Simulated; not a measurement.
## linear Mg chain: one chain at several levels of theory

Wanted: the relaxed geometry and the open channels of the linear Mg chain, by several methods.

Main program and level: unnamed code; DFT PBE, plane waves, PAW; relaxation of a chain's period, in the first sound run; inputs show where later runs differ.

**1. Set-up**

The cell holds 1 atom: 1 Mg. Its edges and angles: a = 7.500 Å, b = 7.500 Å, c = 2.623 Å, α = 90.0°, β = 90.0°, γ = 90.0°. Vacuum lies along a and b. The structure's axis is c.

As a file:

```cif
data_structure
_symmetry_space_group_name_H-M 'P 1'
_symmetry_Int_Tables_number 1
_cell_length_a 7.5000
_cell_length_b 7.5000
_cell_length_c 2.6226
_cell_angle_alpha 90.000
_cell_angle_beta 90.000
_cell_angle_gamma 90.000
_cell_volume 147.52
loop_
_atom_site_label
_atom_site_type_symbol
_atom_site_fract_x
_atom_site_fract_y
_atom_site_fract_z
_atom_site_occupancy
Mg1 Mg 0.50000 0.50000 0.00000 1
```

**2. Relaxation of atoms and period, level PBE, cutoff 420 eV**

Band widths follow the bond lengths, so the chain is relaxed first. The atoms and the third cell vector are free; the box across stays fixed as vacuum. Moments are seeded so that a magnetic state can form if it lies lower. A Fermi-Dirac smearing is set since the result may be a metal. The pressure printed is a third of the stress's trace over the whole box, vacuum included; only the stress along the axis is relaxed.

The input, input.yaml:

```yaml
crystal:
  lattice:
    - [7.5, 0.0, 0.0]
    - [0.0, 7.5, 0.0]
    - [0.0, 0.0, 2.6226]
  atoms:
    - { symbol: Mg, position: [0.5, 0.5, 0.0], spin: 0.5 }
magnetization:
  spin_polarized: true
kpoints:
  mp_grid: { grid: [1, 1, 31] }
scf:
  occupations: { method: fermi_dirac, width: 0.05 }
hamiltonian:
  xc: pbe
relax:
  cell: { fix: [a, b, alpha, beta, gamma] }
  max_steps: 60
```

The run is started by

```
dft run input.yaml --threads 4 --pin off --max-ram 8192MiB --backend cpu --events-out ev --progress --plain --runs-dir out
```

Numbers of over 12 decimals in the logs are rounded to 6 here.

What it wrote:

```text
Engine: dft, aarch64-unknown-linux-gnu
Pseudopotentials: kind: paw
Pseudopotential: Mg, paw, valence charge 10, recommended cutoff 420 eV (normal), Mg.paw
Functional definition: PBE
  parameter kappa = 0.804
  parameter beta = 0.066725
  exchange = pbe_x(kappa = kappa, mu = beta*pi^2/3)
  correlation = pbe_c(beta = beta)
Crystal: 1 atoms, lattice volume = 147.521 Å³
Basis set: ecut = 420 eV, 2913 PW (Γ), exchange–correlation on 108×108×36 points (8 copies of the dense FFT grid, shifted against one another)
Bands: 10, of which v1, the nominal top of the filled ones, is band 5 counted from 1 (4 counted from 0)
Symmetry: 16 space group operations
Space group: P4/mmm (ITA 123), of the structure as read, at distance tolerance 5.3e-5 Å
Magnetic group: BNS 123.339 (UNI 999), of the structure as read, at distance tolerance 5.3e-5 Å
k-points: 16 of 31
Non-local potential: Mg, projectors of the file, l = 0: 3, l = 1: 2, l = 2: 1
PAW form: soft (Blöchl's): semilocal exchange-correlation on the pseudo side does not see the compensation charge
PAW one-centre angular grid: Mg, 110 points (default); XC on 64 Gauss nodes
Initial density: superposition of atomic densities (neutral atoms: chi_scale 0, normalization atom)
Starting moments: Σ|m| = 0.5 μB on 1 of 1 site
Initial wavefunctions: pseudopotential atomic-orbital guess
Functional: x = pbe(κ = 0.804, μ = 0.219515), c = pbe(β = 0.066725)
iter 1 solved again at ethr=3.06e-3 eV; its pass at ethr=3.10e-3 eV (dr2=3.06e-1 eV) is discarded
SCF iter   1: F=—  HF=-1922.291165 eV  |F-HF|=—  |Δ(HF+E_count)|=         —  Δρ=2.02e-2 (↑2.02e-2 ↓1.99e-2)  dr2=3.18e-1  dr2_m=5.05e-1  M=0.099 μB ∫|m|=0.100 μB  β_m=0.30  ethr=3.06e-3  ⟨swp⟩=1.0  Hψ=2850  notcnv=0
preconditioner: auto → none  [insulator: Δε(μ)=0.123 eV  Ē_g=5.987 eV  σ=0.050 eV  W_gap=0.53  n_scr=12 (ndim 8)  ℏωp=4.3 eV  f_vac=0.593  D(μ)=1.40/eV (n_scr^D=8)  ε∞_Penn≈1.5]
SCF iter   2: F=—  HF=-1922.296303 eV  |F-HF|=—  |Δ(HF+E_count)|=   5.14e-3  Δρ=1.43e-2 (↑1.43e-2 ↓1.38e-2)  dr2=9.57e-2  dr2_m=2.53e-1  M=0.105 μB ∫|m|=0.105 μB  β_m=0.30  ethr=3.06e-3  ⟨swp⟩=1.7  Hψ=385  notcnv=0
SCF iter   3: F=—  HF=-1922.308030 eV  |F-HF|=—  |Δ(HF+E_count)|=   1.17e-2  Δρ=9.91e-3 (↑9.91e-3 ↓9.46e-3)  dr2=3.07e-3  dr2_m=1.26e-1  M=0.118 μB ∫|m|=0.118 μB  β_m=0.30  ethr=9.57e-4  ⟨swp⟩=2.1  Hψ=513  notcnv=0
SCF iter   4: F=—  HF=-1922.320111 eV  |F-HF|=—  |Δ(HF+E_count)|=   1.21e-2  Δρ=6.95e-3 (↑6.76e-3 ↓6.95e-3)  dr2=3.43e-4  dr2_m=6.35e-2  M=0.114 μB ∫|m|=0.114 μB  β_m=0.30  ethr=3.07e-5  ⟨swp⟩=2.5  Hψ=512  notcnv=0
SCF iter   5: F=—  HF=-1922.325971 eV  |F-HF|=—  |Δ(HF+E_count)|=   5.86e-3  Δρ=4.90e-3 (↑4.79e-3 ↓4.90e-3)  dr2=1.61e-5  dr2_m=3.18e-2  M=0.117 μB ∫|m|=0.117 μB  β_m=0.30  ethr=3.43e-6  ⟨swp⟩=2.0  Hψ=440  notcnv=0
SCF iter   6: F=—  HF=-1922.328968 eV  |F-HF|=—  |Δ(HF+E_count)|=   3.00e-3  Δρ=3.44e-3 (↑3.44e-3 ↓3.43e-3)  dr2=5.86e-7  dr2_m=1.59e-2  M=0.119 μB ∫|m|=0.119 μB  β_m=0.30  ethr=1.61e-7  ⟨swp⟩=2.0  Hψ=489  notcnv=0
Mixer restart at iter 6: flushing history
spin-set hold released at iteration 6 (site moments contracting): the magnetisation degrees of freedom join the quasi-Newton model from the next iteration; the mixer history was flushed
SCF iter   7: F=—  HF=-1922.330501 eV  |F-HF|=—  |Δ(HF+E_count)|=   1.53e-3  Δρ=2.43e-3 (↑2.43e-3 ↓2.43e-3)  dr2=4.38e-7  dr2_m=7.99e-3  M=0.122 μB ∫|m|=0.122 μB  β_m=0.65  ethr=5.86e-9  ⟨swp⟩=3.0  Hψ=538  notcnv=0
SCF iter   8: F=—  HF=-1922.332197 eV  |F-HF|=—  |Δ(HF+E_count)|=   1.70e-3  Δρ=5.87e-5 (↑5.87e-5 ↓5.07e-5)  dr2=8.69e-7  dr2_m=4.00e-6  M=0.132 μB ∫|m|=0.132 μB  β_m=0.82  ethr=4.38e-9  ⟨swp⟩=4.9  Hψ=720  notcnv=0
SCF iter   9: F=—  HF=-1922.332222 eV  |F-HF|=—  |Δ(HF+E_count)|=   2.48e-5  Δρ=3.75e-5 (↑3.75e-5 ↓3.28e-5)  dr2=4.17e-7  dr2_m=1.64e-6  M=0.136 μB ∫|m|=0.136 μB  β_m=0.91  ethr=4.38e-9  ⟨swp⟩=3.4  Hψ=530  notcnv=0
SCF iter  10: F=—  HF=-1922.332250 eV  |F-HF|=—  |Δ(HF+E_count)|=   2.78e-5  Δρ=1.63e-5 (↑1.63e-5 ↓1.58e-5)  dr2=2.71e-7  dr2_m=3.25e-7  M=0.141 μB ∫|m|=0.141 μB  β_m=0.96  ethr=4.17e-9  ⟨swp⟩=3.8  Hψ=547  notcnv=0
SCF iter  11: F=—  HF=-1922.332256 eV  |F-HF|=—  |Δ(HF+E_count)|=   6.05e-6  Δρ=5.50e-6 (↑5.50e-6 ↓2.49e-6)  dr2=6.04e-8  dr2_m=1.85e-8  M=0.145 μB ∫|m|=0.145 μB  β_m=0.88  ethr=1.00e-9  ⟨swp⟩=3.0  Hψ=1214  notcnv=0
SCF iter  12: F=—  HF=-1922.332256 eV  |F-HF|=—  |Δ(HF+E_count)|=   5.52e-8  Δρ=2.99e-6 (↑1.99e-6 ↓2.99e-6)  dr2=6.85e-9  dr2_m=8.05e-9  M=0.145 μB ∫|m|=0.145 μB  β_m=0.94  ethr=6.04e-10  ⟨swp⟩=4.5  Hψ=840  notcnv=0
SCF iter  13: F=—  HF=-1922.332256 eV  |F-HF|=—  |Δ(HF+E_count)|=   5.41e-8  Δρ=1.14e-6 (↑8.51e-7 ↓1.14e-6)  dr2=8.58e-10  dr2_m=1.28e-9  M=0.145 μB ∫|m|=0.145 μB  β_m=0.87  ethr=6.85e-11  ⟨swp⟩=3.8  Hψ=742  notcnv=0
SCF iter  14: F=—  HF=-1922.332256 eV  |F-HF|=—  |Δ(HF+E_count)|=   1.29e-8  Δρ=2.30e-7 (↑2.29e-7 ↓2.30e-7)  dr2=3.26e-13  dr2_m=7.11e-11  M=0.145 μB ∫|m|=0.145 μB  β_m=0.93  ethr=8.58e-12  ⟨swp⟩=3.4  Hψ=670  notcnv=0
SCF iter  15: F=-1922.332256 eV  HF=-1922.332256 eV  |F-HF|=4.55e-12  |Δ(HF+E_count)|=   1.17e-9  Δρ=3.20e-8 (↑2.62e-8 ↓3.20e-8)  dr2=4.99e-13  dr2_m=1.09e-12  M=0.145 μB ∫|m|=0.145 μB  ethr=1.00e-12  ⟨swp⟩=2.8  Hψ=642  notcnv=0
SCF 1 converged in 15 iterations: F = -1922.332256 eV  dr2 = 4.99e-13
  greatest PAW one-centre occupation: 1.000 electrons in one spin orbital (limit 2), on the Mg atom at site 0 (counted from 0), in its partial waves of l = 0
relax step   1: F+E_penalty+E_count = -1922.33225633 eV  Δ(F+E_penalty+E_count) = +0.000e0 eV  max|allowed force component| = 0.000e0 eV/Å  Δτ_max = 0.0000 Å  P = +1.254 GPa  Ω = 147.521 Å³  fix = [a, b, alpha, beta, gamma]  reactions: a -0.127, b -0.127 GPa  (15 SCF iters, dr2 threshold 1.00e-7 eV, accepted)
Crystal: 1 atoms, lattice volume = 154.713 Å³
Basis set: ecut = 420 eV, 3089 PW (Γ), exchange–correlation on 108×108×36 points (8 copies of the dense FFT grid, shifted against one another)
Initial density: handed on by an earlier stage of this run
Starting moments: Σ|m| = 0.5 μB on 1 of 1 site; this step starts from the density that it was given
Initial wavefunctions: those handed on with the density
iter 1 solved again at ethr=1.24e-6 eV; its pass at ethr=3.10e-3 eV (dr2=1.24e-4 eV) is discarded
SCF iter   1: F=—  HF=-1922.475390 eV  |F-HF|=—  |Δ(HF+E_count)|=         —  Δρ=8.98e-4 (↑8.98e-4 ↓7.70e-4)  dr2=1.17e-4  dr2_m=9.63e-4  M=0.105 μB ∫|m|=0.106 μB  β_m=0.30  ethr=1.24e-6  ⟨swp⟩=2.0  Hψ=2736  notcnv=0
[...]
relax step   4: F+E_penalty+E_count = -1922.60947206 eV  Δ(F+E_penalty+E_count) = -4.145e-2 eV  max|allowed force component| = 0.000e0 eV/Å  Δτ_max = 0.0000 Å  P = -0.019 GPa  Ω = 169.281 Å³  energy of the carried Pulay correction = -4.738e-5 eV  fix = [a, b, alpha, beta, gamma]  reactions: a -0.245, b -0.245 GPa  (8 SCF iters, dr2 threshold 1.00e-7 eV, accepted)
[...]
relax step   5: F+E_penalty+E_count = -1922.61496544 eV  Δ(F+E_penalty+E_count) = -5.493e-3 eV  max|allowed force component| = 0.000e0 eV/Å  Δτ_max = 0.0000 Å  P = -0.142 GPa  Ω = 172.858 Å³  energy of the carried Pulay correction = -5.425e-5 eV  fix = [a, b, alpha, beta, gamma]  reactions: a -0.249, b -0.249 GPa  (8 SCF iters, dr2 threshold 1.00e-7 eV, accepted)
[...]
relax step   6: F+E_penalty+E_count = -1922.61514824 eV  Δ(F+E_penalty+E_count) = -1.828e-4 eV  max|allowed force component| = 0.000e0 eV/Å  Δτ_max = 0.0000 Å  P = -0.164 GPa  Ω = 173.618 Å³  energy of the carried Pulay correction = -5.568e-5 eV  fix = [a, b, alpha, beta, gamma]  reactions: a -0.249, b -0.249 GPa  (6 SCF iters, dr2 threshold 1.31e-8 eV, accepted)
[...]
relax step   7: F+E_penalty+E_count = -1922.61692573 eV  Δ(F+E_penalty+E_count) = -1.777e-3 eV  max|allowed force component| = 0.000e0 eV/Å  Δτ_max = 0.0000 Å  P = -0.145 GPa  Ω = 173.618 Å³  fix = [a, b, alpha, beta, gamma]  reactions: a -0.244, b -0.244 GPa  stress off target by 5.34e-2 GPa on what of the cell is left free  SCF on the basis re-selected at this cell (its energy is not comparable with the rows above)  (10 SCF iters)
[...]
relax step   8: F+E_penalty+E_count = -1922.61703614 eV  Δ(F+E_penalty+E_count) = -1.104e-4 eV  max|allowed force component| = 0.000e0 eV/Å  Δτ_max = 0.0000 Å  P = -0.160 GPa  Ω = 174.194 Å³  energy of the carried Pulay correction = -1.149e-6 eV  fix = [a, b, alpha, beta, gamma]  reactions: a -0.245, b -0.245 GPa  (6 SCF iters, dr2 threshold 7.12e-9 eV, accepted)
iter 1 solved again at ethr=6.17e-7 eV; its pass at ethr=3.10e-3 eV (dr2=6.17e-5 eV) is discarded
SCF iter   1: F=—  HF=-1922.616943 eV  |F-HF|=—  |Δ(HF+E_count)|=         —  Δρ=4.38e-6 (↑4.37e-6 ↓4.38e-6)  dr2=3.60e-8  dr2_m=3.24e-12  M=-0.000 μB ∫|m|=0.000 μB  β_m=0.30  ethr=6.17e-7  ⟨swp⟩=2.9  Hψ=3116  notcnv=0
eigensolver tolerance schedule: the retry pair's looser diagonalisation over-reported the residual by 1714.77 of it (diagonalisation noise at 0.52 of the residual, at the tolerance the schedule requests for it); recorded, not acted on — ethr = c·dr2/N_el stays at c = 1.0e-1
preconditioner: auto → none  [insulator: Δε(μ)=0.572 eV  Ē_g=5.112 eV  σ=0.050 eV  W_gap=0.99  n_scr=12 (ndim 8)  ℏωp=4.0 eV  f_vac=0.614  D(μ)=0.03/eV (n_scr^D=0)  ε∞_Penn≈1.6]
SCF iter   2: F=—  HF=-1922.616981 eV  |F-HF|=—  |Δ(HF+E_count)|=   3.77e-5  Δρ=3.03e-6 (↑3.03e-6 ↓3.03e-6)  dr2=3.68e-9  dr2_m=2.29e-12  M=-0.000 μB ∫|m|=0.000 μB  β_m=0.35  ethr=3.60e-10  ⟨swp⟩=3.6  Hψ=530  notcnv=0
SCF iter   3: F=—  HF=-1922.617009 eV  |F-HF|=—  |Δ(HF+E_count)|=   2.81e-5  Δρ=1.69e-6 (↑1.69e-6 ↓1.69e-6)  dr2=3.12e-9  dr2_m=1.37e-12  M=-0.000 μB ∫|m|=0.000 μB  β_m=0.68  ethr=3.68e-11  ⟨swp⟩=3.6  Hψ=438  notcnv=0
SCF iter   4: F=—  HF=-1922.617032 eV  |F-HF|=—  |Δ(HF+E_count)|=   2.29e-5  Δρ=6.10e-7 (↑6.10e-7 ↓6.03e-7)  dr2=3.32e-9  dr2_m=5.51e-13  M=-0.000 μB ∫|m|=0.000 μB  β_m=0.84  ethr=3.12e-11  ⟨swp⟩=3.6  Hψ=440  notcnv=0
SCF iter   5: F=—  HF=-1922.617037 eV  |F-HF|=—  |Δ(HF+E_count)|=   4.51e-6  Δρ=1.61e-7 (↑1.61e-7 ↓1.52e-7)  dr2=7.06e-10  dr2_m=1.54e-13  M=-0.000 μB ∫|m|=0.000 μB  β_m=0.84  ethr=3.12e-11  ⟨swp⟩=3.0  Hψ=402  notcnv=0
SCF iter   6: F=—  HF=-1922.617037 eV  |F-HF|=—  |Δ(HF+E_count)|=   3.71e-7  Δρ=6.60e-8 (↑6.60e-8 ↓6.21e-8)  dr2=9.11e-11  dr2_m=4.03e-14  M=-0.000 μB ∫|m|=0.000 μB  β_m=0.82  ethr=7.06e-12  ⟨swp⟩=3.0  Hψ=404  notcnv=0
SCF iter   7: F=-1922.617037 eV  HF=-1922.617037 eV  |F-HF|=1.63e-10  |Δ(HF+E_count)|=   4.00e-9  Δρ=2.14e-8 (↑2.14e-8 ↓1.98e-8)  dr2=4.67e-12  dr2_m=1.09e-14  M=-0.000 μB ∫|m|=0.000 μB  ethr=1.00e-12  ⟨swp⟩=4.0  Hψ=1202  notcnv=0
the starting moments were not kept: the SCF closed with an absolute magnetisation of 3.2e-7 μB, where they sum to 0.5 μB in size (1 site). That is at most 0.1 of that sum. Measured as dr2_m measures the in/out step, that magnetisation stands 9.8e-15 eV from none, at or under the dr2_threshold of 1.0e-11 eV: it is no larger than a step whose dr2_m would equal this threshold.
SCF 9 converged in 7 iterations: F = -1922.617037 eV  dr2 = 4.67e-12
relax step   9: F+E_penalty+E_count = -1922.61703700 eV  Δ(F+E_penalty+E_count) = -8.592e-7 eV  max|allowed force component| = 0.000e0 eV/Å  Δτ_max = 0.0000 Å  P = -0.160 GPa  Ω = 174.194 Å³  fix = [a, b, alpha, beta, gamma]  reactions: a -0.245, b -0.245 GPa  stress off target by 9.02e-3 GPa on what of the cell is left free  SCF on the basis re-selected at this cell (its energy is not comparable with the rows above)  (7 SCF iters)
basis re-selected at this cell: Δ(F+E_penalty+E_count) = -8.592e-7 eV, ΔP = -0.000 GPa vs the last step (what re-selecting the basis moved, of the pressure what is left beyond the Pulay correction that the steps carried, after the strain that the cell walked since its last selection, with what the two solves' SCF thresholds leave and, on support functions, any second-order correction that the steps lacked; it is no measure of the basis error at this ecutwfc). This SCF's stress stands 9.02e-3 GPa from its target on what of the cell is left free (relax.cell.stress_tol is 5.00e-2 GPa) and its largest allowed force component is 0.00e0 eV/Å (relax.f_tol is 1.00e-2 eV/Å): [rest of the remark cut]
SCF converged after 7 iterations
Magnetization: -0.0000 μB (5.0000 up, 5.0000 down)
Absolute magnetization: 0.0000 μB (∫|ρ↑−ρ↓|, with the PAW one-centre terms)
Spin contamination: 0.0000 ħ² per cell (⟨S²⟩ above its minimum at these occupations)
Per-site moments (μB) at R_I (Å): [(8.370803626572742e-9, 1.277426)]
Free energy (F): -1922.617037 eV
Harris-Foulkes:  -1922.617037 eV  (|F-HF|=1.63e-10)
Internal energy: -1922.616504 eV  (E = F + TS)
E sigma→0 (E₀):  -1922.616770 eV
Entropy (-TS):   -0.000533 eV (-0.533 meV/atom)
Fermi energy:    -1.097045 eV
--- Per-component energies (eV) ---
  E_band       = -434.437063
  E_kinetic    = 72.902792
  E_local      = -2500.907165  (includes V_loc(G=0)·N_el)
  E_nonlocal   = 96.771176
  E_hartree    = 980.405956
  E_xc         = -26.440075
  E_vxc        = -33.985806  (∫ρ·V_xc dr)
  E_paw        = -293.360710  (= ΣΔE_a)
  E_vpaw       = -30.029906  (= ΣTr[D̂ρ^β])
  E_aug_tail   = -0.000003  (compensation charges beyond the density's cutoff)
  E_ewald      = -251.988475
  E_smearing   = -0.000533  (= −TS)
  E_closure    = 0.000000  (closes the sum)
  Σ components = -1922.617037   (vs F -1922.617037, Δ=0.00e0)
--- Forces (eV/Å), atoms counted from 1 ---
  atom   1  Mg     0.00000000    -0.00000000     0.00000000
  max |Σ_I F_I| component: 1.14e-28 eV/Å
--- Stress (GPa, compression-positive) ---
       -0.244600       0.000000       0.000000
        0.000000      -0.244600       0.000000
        0.000000       0.000000       0.009021
  P = ⅓ Tr σ = -0.1601 GPa (-1.601 kbar)
--- Relaxed structure (7 steps of the walk, 7 accepted, 2 SCFs on fresh bases) ---
  F+E_penalty+E_count = -1922.61703700 eV   max|allowed force component| = 0.000e0 eV/Å   (the final SCF, on the basis selected at the relaxed cell)
  cell:  # Å, volume = 174.1944 Å³
    - [7.5, 0.0, 0.0]
    - [0.0, 7.5, 0.0]
    - [0.0, 0.0, 3.096789]
  atoms:
    - { symbol: Mg, position: [0.5, 0.5, 0.0] }
```

It took 8.3 s on 4 threads of Arm Neoverse V2, shared host; peak memory 0.38 GiB; 31 s of CPU time.

Relaxation path:

```tsv
step	energy less that of the first step (eV)	largest force component (eV/Å)	pressure (GPa)	volume (Å³)
1	0.0000	0.0000	1.25	147.52
2	-0.1461	0.0000	0.74	154.71
3	-0.2358	0.0000	0.32	161.90
4	-0.2772	0.0000	-0.02	169.28
5	-0.2827	0.0000	-0.14	172.86
6	-0.2829	0.0000	-0.16	173.62
7*	-0.2847	0.0000	-0.15	173.62
8	-0.2848	0.0000	-0.16	174.19
9*	-0.2848	0.0000	-0.16	174.19
```

Relaxation steps marked * repeat the geometry before them on a plane-wave basis chosen anew for their cell, so energy and pressure can jump there.

```tsv
cell as run	before	after	change
c (Å)	2.623	3.097	+18.1 %
```

Final coordinates:

```
Mg
1.0
     7.50000    0.00000    0.00000
     0.00000    7.50000    0.00000
     0.00000    0.00000    3.09679
Mg
1
Cartesian
  3.7500 3.7500 0.0000
```

Numbers from this step:

```yaml
energy_at_zero_smearing: -1922.6168 eV
cell_length_along_the_wire: 3.097 Å
```

The cell's length comes to 3.097 Å with no moment. That is +18 % against the start, more than a small adjustment.

The cell grew by 18.1 % in its periodic edges.

(Continued in part 2 of 4.)

[Logs are printed without paths, hosts, clocks, repeated set-up lines and the standing remarks that a program may print on its own settings, such as how far it seeks lower states.]

[Hosts, paths, dates, database ids (printed as entryN), source tags and the programs' standing remarks are cut or masked in the printed files.]
